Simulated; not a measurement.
NbAl2 in the C11b ordering: lattice stability ahead of a resistivity run. The structure is tetragonal, space group I4/mmm (No. 139). Conventional cell: a = 3.136 Å, b = 3.136 Å, c = 10.087 Å, α = 90.00°, β = 90.00°, γ = 90.00°. Nearest to Nb lie 8 Al at 2.82 Å and 4 Nb at 3.14 Å. Al has 4 Al at 2.72 Å and 4 Nb at 2.82 Å nearest. Farther neighbours are not listed. The calculation used DFT PBE, scalar-relativistic, plane waves, PAW, with cutoff 420 eV, 8×8×8 k-mesh, Methfessel-Paxton occupations, smearing width 0.2 eV, 2×2×2 q-mesh in one of its runs. The phonon run of the rows without a label of their own is PBE, q 2×2×2, k 8×8×8 and the softest mode on the q mesh is -119 cm⁻¹ at q = (0, 0.5, 0). The highest frequency, solved or plainly interpolated is 348 cm⁻¹. It took 6 runs, 2.8 min in all on 4 threads of Arm Neoverse V1, shared host (the runs of this entry). The lattice is dynamically unstable at this level: a mode at q = (0, 0.5, 0) is imaginary, 119i cm⁻¹, so no harmonic coupling constant or resistivity is defined for this structure. These meshes are coarse, and single modes of a metal can move by tens of cm⁻¹ with the k mesh. The structure was built by hand as an ordered model, and its stability against other phases was not tested. The structure was built from a prototype and need not be the compound's stable phase. The program's warnings: vibrations at or below zero. The structure is a hand-built model.

[Hosts, paths, dates, database ids (printed as entryN), source tags and the programs' standing remarks are cut or masked in the printed files.]
